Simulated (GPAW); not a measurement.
# Near-edge structure at the F K edge of BaLiF3 (Pm-3m)

Aim: the near-edge shape at the F K edge of BaLiF3 (Pm-3m), and what the core hole does to it.

Method: X-ray absorption from dipole matrix elements to empty bands, plane-wave PAW LDA, in GPAW 26.7.0.

### 1. The structure

The structure is cubic, space group Pm-3m (No. 221). The conventional cell has a = 3.989 Å, b = 3.989 Å, c = 3.989 Å, α = 90.00°, β = 90.00°, γ = 90.00°. Nearest to Ba lie 12 F at 2.82 Å. Nearest to F lie 2 Li at 1.99 Å and 4 Ba at 2.82 Å. Nearest to Li lie 6 F at 1.99 Å. Farther neighbours and most contacts between anions are not listed.

Coordinates:

```
Ba F Li
1.0
     3.98858    0.00000    0.00000
     0.00000    3.98858    0.00000
     0.00000    0.00000    3.98858
Ba F Li
1 3 1
Direct
  0.00000 0.00000 0.00000
  0.50000 0.00000 0.50000
  0.50000 0.50000 0.00000
  0.00000 0.50000 0.50000
  0.50000 0.50000 0.50000
```

### 2. The field without a hole

The ground state comes first: it tells whether the system has a gap, which decides how the excited electron is treated.

Contents of scf.py:

```python
import numpy as np
from ase import Atoms
from ase.parallel import parprint, paropen
from gpaw import GPAW, PW, FermiDirac, Mixer, MixerDif, setup_paths
from gpaw.test import gen
setup_paths.insert(0, '.')
gen('F', name='nch1s', xcname='LDA', corehole=(1, 0, 0), write_xml=True)
from gpaw.mpi import world
world.barrier()

atoms = Atoms('BaF3Li',
    cell=[[3.98858164, 0, 0],
     [0, 3.98858164, 0],
     [0, 0, 3.98858164]],
    scaled_positions=[[0, 0, 0],
     [0.5, 0, 0.5],
     [0.5, 0.5, 0],
     [0, 0.5, 0.5],
     [0.5, 0.5, 0.5]],
    pbc=True)
atoms.calc = calc = GPAW(legacy_gpaw=True, mode=PW(500), xc='LDA', setups={1: 'nch1s'},
    kpts={'size': (6, 6, 6), 'gamma': True}, occupations=FermiDirac(0.05),
    charge=0, mixer=Mixer(0.1, 5, 50), maxiter=150,
    convergence={'density': 0.0001}, txt='scf.txt')
energy = atoms.get_potential_energy() + calc.get_reference_energy()
ef = calc.get_fermi_level()
out = dict(energy=energy, fermi=ef, forces=atoms.get_forces().tolist())
parprint(f'all-electron energy {energy:.4f} eV, Fermi level {ef:.4f} eV')
ev = np.array([[calc.get_eigenvalues(k, s) for k in range(len(calc.get_ibz_k_points()))] for s in range(calc.get_number_of_spins())])
out['homo'], out['lumo'], out['counts'] = ev[ev < ef].max(), ev[ev > ef].min(), sorted(set((ev < ef).sum((0, 2)).tolist()))
out['filled'] = (ev[:, 0] < ef).sum(1).tolist()
import json
with paropen('out.json', 'w') as f:
    json.dump(out, f)
```

On the command line:

```sh
OMP_NUM_THREADS=1 mpirun -n 4 gpaw python scf.py
```

Numbers of over 12 decimals in the logs are rounded to 6 here.

The log of the run:

```text
Input parameters:
  convergence: {density: 0.0001}
  kpts: {gamma: True,
         size: (6, 6, 6)}
  maxiter: 150
  mixer: {backend: pulay,
          beta: 0.1,
          method: separate,
          nmaxold: 5,
          weight: 50}
  mode: {ecut: 500.0,
         name: pw}
  occupations: {fixmagmom: False,
                name: fermi-dirac,
                width: 0.05}
  setups: {1: nch1s}

Initialize ...

[... PAW data sets ...]

Reference energy: -229404.258721  # eV

Spin-paired calculation

[... convergence settings ...]
Symmetries present (total): 16
  [... symmetry matrices ...]

216 k-points: 6 x 6 x 6 Monkhorst-Pack grid + [1/12,1/12,1/12]
40 k-points in the irreducible part of the Brillouin zone
       k-points in crystal coordinates                weights
   0:     0.00000000    0.00000000    0.00000000          1/216
   1:     0.00000000    0.16666667    0.00000000          2/216
   2:     0.00000000    0.33333333    0.00000000          2/216
   3:     0.00000000    0.50000000    0.00000000          1/216
   4:     0.16666667    0.00000000    0.00000000          4/216
   5:     0.16666667    0.00000000    0.16666667          4/216
   6:     0.16666667    0.16666667    0.00000000          8/216
   7:     0.16666667    0.16666667    0.16666667          8/216
   8:     0.16666667    0.33333333    0.00000000          8/216
   9:     0.16666667    0.33333333    0.16666667          8/216
          ...
  39:     0.50000000    0.50000000    0.50000000          1/216

Wave functions: Plane wave expansion
  Cutoff energy: 500.000 eV
  Number of coefficients (min, max): 1575, 1640
  Pulay-stress correction: 0.000000 eV/Ang^3 (de/decut=0.000000)
  Using FFTW library
  Wavefunction extrapolation:
    Improved wavefunction reuse through dual PAW basis

Occupation numbers: Fermi-Dirac:
  width: 0.0500  # eV

Eigensolver
   Davidson(niter=2)

Densities:
  Coarse grid: 21*21*21 grid
  Fine grid: 42*42*42 grid
  Total Charge: 0.000000

Density mixing:
  Method: separate
  Backend: pulay
  Linear mixing parameter: 0.1
  old densities: 5
  Width of damping distribution: 1.1
  Damping of long wavelength oscillations: 50

[... Hamiltonian set-up ...]
Number of atoms: 5
Number of atomic orbitals: 21
Number of bands in calculation: 21
Number of valence electrons: 32
Bands to converge: occupied

... initialized

Initializing position-dependent things.

Density initialized from atomic densities
Creating initial wave functions:
  21 bands from LCAO basis set

Positions:
   0 Ba     0.000000    0.000000    0.000000    ( 0.0000,  0.0000,  0.0000)
   1 F      1.994291    0.000000    1.994291    ( 0.0000,  0.0000,  0.0000)
   2 F      1.994291    1.994291    0.000000    ( 0.0000,  0.0000,  0.0000)
   3 F      0.000000    1.994291    1.994291    ( 0.0000,  0.0000,  0.0000)
   4 Li     1.994291    1.994291    1.994291    ( 0.0000,  0.0000,  0.0000)

Unit cell:
           periodic     x           y           z      points  spacing
  1. axis:    yes    3.988582    0.000000    0.000000    21     0.1899
  2. axis:    yes    0.000000    3.988582    0.000000    21     0.1899
  3. axis:    yes    0.000000    0.000000    3.988582    21     0.1899

  Lengths:   3.988582   3.988582   3.988582
  Angles:   90.000000  90.000000  90.000000

Effective grid spacing dv^(1/3) = 0.1899

iter:   1   -29.847678
iter:   2   -29.331991   -1.35  -1.19
iter:   3   -28.730525   -0.89  -1.28
iter:   4   -28.679265   -2.15  -1.52
iter:   5   -28.679743   -2.29  -1.90
iter:   6   -28.678339c  -2.44  -2.35
iter:   7   -28.672957c  -3.05  -2.44
iter:   8   -28.673793c  -3.72  -3.11
iter:   9   -28.672794c  -3.57  -2.84
iter:  10   -28.672753c  -5.76  -3.58
iter:  11   -28.672752c  -5.96  -4.21c
iter:  12   -28.672752c  -6.67  -4.45c
iter:  13   -28.672752c  -7.75c -4.62c

Converged after 13 iterations.

Dipole moment: (-0.000000, -0.000000, -0.000000) |e|*Ang

Energy contributions relative to reference atoms: (reference = -229404.258721)

Kinetic:        +25.109196
Potential:      -24.414402
External:        +0.000000
XC:             -29.985842
Entropy (-ST):   +0.000000
Local:           +0.618297
SIC:             +0.000000
--------------------------
Free energy:    -28.672752
Extrapolated:   -28.672752

Showing only first 2 kpts
 Kpt  Band  Eigenvalues  Occupancy
  0    14      2.85351    2.00000
  0    15      2.85358    2.00000
  0    16      9.35951    0.00000
  0    17     10.71978    0.00000

  1    14      2.76893    2.00000
  1    15      2.76901    2.00000
  1    16      9.71194    0.00000
  1    17      9.86079    0.00000

Fermi level: 5.88207

Gap: 6.506 eV
Transition (v -> c):
  (s=0, k=0, n=15, [0.00, 0.00, 0.00]) -> (s=0, k=0, n=16, [0.00, 0.00, 0.00])
No difference between direct/indirect transitions

Forces in eV/Ang:
  0 Ba    0.00000    0.00000   -0.00000
  1 F     0.00000    0.00000    0.00000
  2 F     0.00000    0.00000   -0.00000
  3 F    -0.00000    0.00000    0.00000
  4 Li    0.00000    0.00000    0.00000
Scalar-relativistic atomic LDA calculation for F (Fluorine, Z=9)
Core hole in 1s state (1s occupation: 2.0)
300 radial gridpoints.
|------------------------------------------------|
|------------------------------------------------|
[... the atom generator's iteration count ...]

Energy contributions:
-------------------------
Kinetic:      +98.924702
XC:            -9.628727
Potential:   -188.480882
-------------------------
Total:        -99.184907

state      eigenvalue         ekin         rmax
-----------------------------------------------
1s^2.0 :   -24.213779    36.855229        0.115
2s^2.0 :    -1.089490     4.159703        0.767
2p^5.0 :    -0.415007     3.378968        0.703
-----------------------------------------------
(units: Bohr and Hartree)

Generating PAW setup
Kinetic energy of the core from tauc = 73.784289
Cutoffs:
rc(s)=1.200
rc(p)=1.200
rc(d)=1.200
rc(vbar)=1.080
rc(comp)=1.200
rc(nct)=1.200

Kinetic energy of the core states: 73.710458
Charge: 0.0
Core electrons: 2.0
Valence electrons: 7.0
Pseudo-core charge: 0.000387
Shape function alpha=6.944
Pseudo-electron charge 6.013308
state    eigenvalue         norm
--------------------------------
2s(2) :    -1.089490     1.062936
*s    :    -0.089490
2p(5) :    -0.415007     0.777410
*p    :     0.584993
*d    :     0.000000
--------------------------------

Diagonalizing with gridspacing h=0.050

state   all-electron     PAW
-------------------------------
2s:      -1.089490    -1.091166
2p:      -0.415007    -0.417133
*d:                    0.051257
*f:                    0.077758
-------------------------------
all-electron energy -229432.9315 eV, Fermi level 5.8821 eV
```

The job ended after 7.4 s (4 MPI ranks of Arm Neoverse V2, shared host; peak memory 0.18 GiB; 29 s of CPU time).

The mesh shows a gap of 6.51 eV, so the hole is first treated in a charged cell, without the excited electron.

### 3. Spectrum without a core hole, F atom 2

This cheap baseline ignores the attraction of the hole: it shows the absorber's empty states as they are in the ground state. The data set with a hole of occupation 0 only carries the core orbital.

The absorber has 2 Li at 1.99 Å (linear, site symmetry 4/mmm).

Contents of xas.py:

```python
import numpy as np
from ase import Atoms
from ase.parallel import parprint, paropen
from gpaw import GPAW, PW, FermiDirac, Mixer, MixerDif, setup_paths
from gpaw.test import gen
setup_paths.insert(0, '.')
gen('F', name='nch1s', xcname='LDA', corehole=(1, 0, 0), write_xml=True)
from gpaw.mpi import world
world.barrier()

atoms = Atoms('BaF3Li',
    cell=[[3.98858164, 0, 0],
     [0, 3.98858164, 0],
     [0, 0, 3.98858164]],
    scaled_positions=[[0, 0, 0],
     [0.5, 0, 0.5],
     [0.5, 0.5, 0],
     [0, 0.5, 0.5],
     [0.5, 0.5, 0.5]],
    pbc=True)
atoms.calc = calc = GPAW(legacy_gpaw=True, mode=PW(500), xc='LDA', setups={1: 'nch1s'},
    kpts={'size': (6, 6, 6), 'gamma': True}, occupations=FermiDirac(0.02),
    charge=0, mixer=Mixer(0.1, 5, 50), maxiter=150,
    convergence={'density': 0.0001}, txt='scf.txt')
energy = atoms.get_potential_energy() + calc.get_reference_energy()
ef = calc.get_fermi_level()
out = dict(energy=energy, fermi=ef, forces=atoms.get_forces().tolist())
parprint(f'all-electron energy {energy:.4f} eV, Fermi level {ef:.4f} eV')
ev = np.array([[calc.get_eigenvalues(k, s) for k in range(len(calc.get_ibz_k_points()))] for s in range(calc.get_number_of_spins())])
out['homo'], out['lumo'], out['counts'] = ev[ev < ef].max(), ev[ev > ef].min(), sorted(set((ev < ef).sum((0, 2)).tolist()))
out['filled'] = (ev[:, 0] < ef).sum(1).tolist()

from ase.units import Ha
from gpaw.xas import dipole_matrix_elements
nb = int(calc.get_number_of_electrons() / 2) + 41
top, nb = nb, nb + 8 + nb // 12
nscf = calc.fixed_density(kpts={'size': (6, 6, 6), 'gamma': True}, nbands=nb,
    convergence={'bands': top, 'eigenstates': 1e-5}, maxiter=60, txt='nscf.txt')
cell = atoms.cell.array
ops = [cell.T @ U.T @ np.linalg.inv(cell.T) for U in nscf.wfs.kd.symmetry.op_scc]
filled = [16]  # bands filled in the ground state, by spin
E = np.arange(-25, 34, 0.1)
fwhm = np.interp(E, [4, 25], [0.9, 3.5])
Y, X, zero, highest = 0, 0, 1e9, 1e9
for spin in range(nscf.get_number_of_spins()):
    wfs = nscf.wfs
    A = dipole_matrix_elements(wfs.setups[1])
    eps = np.zeros((wfs.kd.nibzkpts, nb))
    d = np.zeros((3, A.shape[1], wfs.kd.nibzkpts, nb), complex)
    for kpt in wfs.kpt_u:
        if kpt.s == spin and 1 in kpt.P_ani:
            eps[kpt.k] = kpt.eps_n * Ha
            d[:, :, kpt.k] = (kpt.weight * wfs.nspins / 2) ** 0.5 * np.inner(A, kpt.P_ani[1])
    world.sum(eps)
    world.sum(d)
    T = np.einsum('amkn,bmkn->abkn', d, d.conj()).real
    T = sum(np.einsum('ai,ijkn,bj->abkn', R, T, R) for R in ops) / len(ops)
    empty = np.ones_like(eps, bool) & (np.arange(nb) >= filled[spin])
    zero, highest = min(zero, eps[empty].min()), min(highest, eps[:, top - 1].min())
    lines = [(eps, T, empty)] if spin == 0 else lines + [(eps, T, empty)]
for eps, T, empty in lines:
    f = np.einsum('aakn->akn', T).reshape(3, -1)
    x = eps.ravel() - zero
    w = np.interp(x, E, fwhm) / 2.35482
    g = np.exp(-0.5 * ((E[:, None] - x) / w) ** 2) / (w * (2 * np.pi) ** 0.5)
    Y = Y + (f * empty.ravel()) @ g.T
    X = X + (f * ~empty.ravel()) @ g.T
out.update(E=E.round(2).tolist(), xas=Y.tolist(), xes=X.tolist(), zero=zero, valid=highest - zero, nk=len(eps), nb=nb)
for i in range(0, len(E), 10):
    parprint(f'{E[i]:7.2f}', *(f'{v:10.3e}' for v in Y[:, i]))
import json
with paropen('out.json', 'w') as f:
    json.dump(out, f)
```

On the command line:

```sh
OMP_NUM_THREADS=1 mpirun -n 4 gpaw python xas.py
```

The log of the run:

```text
Input parameters:
  convergence: {density: 0.0001}
  kpts: {gamma: True,
         size: (6, 6, 6)}
  maxiter: 150
  mixer: {backend: pulay,
          beta: 0.1,
          method: separate,
          nmaxold: 5,
          weight: 50}
  mode: {ecut: 500.0,
         name: pw}
  occupations: {fixmagmom: False,
                name: fermi-dirac,
                width: 0.02}
  setups: {1: nch1s}

Initialize ...

[...]
*p    :     0.584993
*d    :     0.000000
--------------------------------

Diagonalizing with gridspacing h=0.050

state   all-electron     PAW
-------------------------------
2s:      -1.089490    -1.091166
2p:      -0.415007    -0.417133
*d:                    0.051257
*f:                    0.077758
-------------------------------
all-electron energy -229432.9315 eV, Fermi level 5.8821 eV
[...]
32.00  3.278e-05  7.158e-05  3.278e-05
  33.00  3.049e-05  5.786e-05  3.049e-05
[key lines of the parts left out:]
Converged after 13 iterations.
Dipole moment: (-0.000000, -0.000000, -0.000000) |e|*Ang
Free energy:    -28.672752
Fermi level: 5.88207
```

The job ended after 21 s (4 MPI ranks; peak memory 0.24 GiB).

The F K spectrum, F atom 2, no core hole (energy from the lowest empty level; intensity scaled to a mean of 1 over the first 20 eV):

| E (eV) | intensity |
| --- | --- |
| -2.0 | 0.00 |
| -1.4 | 0.00 |
| -0.8 | 0.00 |
| -0.2 | 0.01 |
| 0.4 | 0.06 |
| 1.0 | 0.26 |
| 1.6 | 0.69 |
| 2.2 | 1.17 |
| 2.8 | 1.25 |
| 3.4 | 1.81 |
| 4.0 | 2.19 |
| 4.6 | 1.23 |
| 5.2 | 0.55 |
| 5.8 | 0.42 |
| 6.4 | 0.51 |
| 7.0 | 0.73 |
| 7.6 | 0.99 |
| 8.2 | 1.45 |
| 8.8 | 1.88 |
| 9.4 | 2.03 |
| 10.0 | 1.95 |
| 10.6 | 1.74 |
| 11.2 | 1.52 |
| 11.8 | 1.27 |
| 12.4 | 1.04 |
| 13.0 | 0.96 |
| 13.6 | 0.98 |
| 14.2 | 1.00 |
| 14.8 | 0.96 |
| 15.4 | 0.88 |
| 16.0 | 0.77 |
| 16.6 | 0.67 |
| 17.2 | 0.57 |
| 17.8 | 0.48 |
| 18.4 | 0.40 |
| 19.0 | 0.36 |
| 19.6 | 0.35 |
| 20.2 | 0.36 |
| 20.8 | 0.39 |
| 21.4 | 0.43 |
| 22.0 | 0.47 |
| 22.6 | 0.51 |
| 23.2 | 0.54 |
| 23.8 | 0.56 |
| 24.4 | 0.60 |
| 25.0 | 0.65 |
| 25.6 | 0.72 |
| 26.2 | 0.81 |
| 26.8 | 0.88 |
| 27.4 | 0.95 |
| 28.0 | 1.01 |
| 28.6 | 1.05 |
| 29.2 | 1.07 |
| 29.8 | 1.07 |
| 30.4 | 1.05 |
| 31.0 | 1.02 |

Main maxima below 24 eV (height): 3.9 eV (2.22) and 9.5 eV (2.03). A K edge sees empty p states on the absorber.

The same matrix elements for filled bands give the F K emission of F atom 2 (ground-state approximation; energy from the lowest empty level, largest value 1):

| E (eV) | emission |
| --- | --- |
| -24.00 | 0.00 |
| -23.25 | 0.00 |
| -22.50 | 0.00 |
| -21.75 | 0.00 |
| -21.00 | 0.00 |
| -20.25 | 0.00 |
| -19.50 | 0.00 |
| -18.75 | 0.00 |
| -18.00 | 0.00 |
| -17.25 | 0.00 |
| -16.50 | 0.00 |
| -15.75 | 0.00 |
| -15.00 | 0.01 |
| -14.25 | 0.00 |
| -13.50 | 0.00 |
| -12.75 | 0.00 |
| -12.00 | 0.00 |
| -11.25 | 0.00 |
| -10.50 | 0.00 |
| -9.75 | 0.02 |
| -9.00 | 0.25 |
| -8.25 | 0.54 |
| -7.50 | 0.94 |
| -6.75 | 0.81 |
| -6.00 | 0.10 |
| -5.25 | 0.00 |
| -4.50 | 0.00 |
| -3.75 | 0.00 |
| -3.00 | 0.00 |
| -2.25 | 0.00 |
| -1.50 | 0.00 |
| -0.75 | 0.00 |
| 0.00 | 0.00 |
| 0.75 | 0.00 |
| 1.50 | 0.00 |
| 2.25 | 0.00 |
| 3.00 | 0.00 |

Emission maxima: -7.2 eV (1.00).

### 4. Reference energy of the supercell

The photon energy needs a difference of total energies, so the cell and mesh of the coming hole run are first run without a hole.

scf.py: that of step 2 with these lines changed.

```diff
@@ -10,14 +10,29 @@
 
-atoms = Atoms('BaF3Li',
-    cell=[[3.98858164, 0, 0],
-     [0, 3.98858164, 0],
-     [0, 0, 3.98858164]],
+atoms = Atoms('Ba4F12Li4',
+    cell=[[3.98858164, 3.98858164, 3.98858164],
+     [-3.98858164, 3.98858164, -3.98858164],
+     [-3.98858164, -3.98858164, 3.98858164]],
     scaled_positions=[[0, 0, 0],
+     [0, 0.5, 0.5],
      [0.5, 0, 0.5],
      [0.5, 0.5, 0],
-     [0, 0.5, 0.5],
-     [0.5, 0.5, 0.5]],
+     [0.25, 0.75, 0],
+     [0.25, 0.25, 0.5],
+     [0.75, 0.75, 0.5],
+     [0.75, 0.25, 0],
+     [0.25, 0, 0.75],
+     [0.25, 0.5, 0.25],
+     [0.75, 0, 0.25],
+     [0.75, 0.5, 0.75],
+     [0.5, 0.25, 0.25],
+     [0.5, 0.75, 0.75],
+     [0, 0.25, 0.75],
+     [0, 0.75, 0.25],
+     [0.5, 0, 0],
+     [0.5, 0.5, 0.5],
+     [0, 0, 0.5],
+     [0, 0.5, 0]],
     pbc=True)
-atoms.calc = calc = GPAW(legacy_gpaw=True, mode=PW(500), xc='LDA', setups={1: 'nch1s'},
-    kpts={'size': (6, 6, 6), 'gamma': True}, occupations=FermiDirac(0.05),
+atoms.calc = calc = GPAW(legacy_gpaw=True, mode=PW(500), xc='LDA', setups={4: 'nch1s'},
+    kpts={'size': (3, 3, 3), 'gamma': True}, occupations=FermiDirac(0.02),
     charge=0, mixer=Mixer(0.1, 5, 50), maxiter=150,
```

On the command line:

```sh
OMP_NUM_THREADS=1 mpirun -n 4 gpaw python scf.py
```

The log of the run:

```text
Input parameters:
  convergence: {density: 0.0001}
  kpts: {gamma: True,
         size: (3, 3, 3)}
  maxiter: 150
  mixer: {backend: pulay,
          beta: 0.1,
          method: separate,
          nmaxold: 5,
          weight: 50}
  mode: {ecut: 500.0,
         name: pw}
  occupations: {fixmagmom: False,
                name: fermi-dirac,
                width: 0.02}
  setups: {4: nch1s}

Initialize ...

[...]
2s(2) :    -1.089490     1.062936
*s    :    -0.089490
2p(5) :    -0.415007     0.777410
*p    :     0.584993
*d    :     0.000000
--------------------------------

Diagonalizing with gridspacing h=0.050

state   all-electron     PAW
-------------------------------
2s:      -1.089490    -1.091166
2p:      -0.415007    -0.417133
*d:                    0.051257
*f:                    0.077758
-------------------------------
all-electron energy -917731.7268 eV, Fermi level 5.8837 eV
[key lines of the parts left out:]
Converged after 15 iterations.
Dipole moment: (-0.000001, 0.000000, -0.000001) |e|*Ang
Free energy:   -114.691923
Fermi level: 5.88372
```

Elapsed: 31 s, on 4 MPI ranks; peak memory 0.34 GiB; 2.1 min of CPU time.

Reference energy: -917731.727 eV with the cores included.

(Continued in part 2 of 3.)

[Banner, clock and machine lines of the logs are left out without a mark of their own.]

[Logs are printed without paths, hosts, clocks, repeated set-up lines and the standing remarks that a program may print on its own settings, such as how far it seeks lower states.]

[Hosts, paths, dates, database ids (printed as entryN), source tags and the programs' standing remarks are cut or masked in the printed files.]

[Lists of maxima count a maximum above −3 eV only where it reaches 4 % of the highest in the window and stands out from its surroundings by 2 % of it (1.5 % where it reaches 55 %); shoulders and weaker maxima are passed over, and of the rest the first, up to two pre-edge ones and the few strongest are named.]
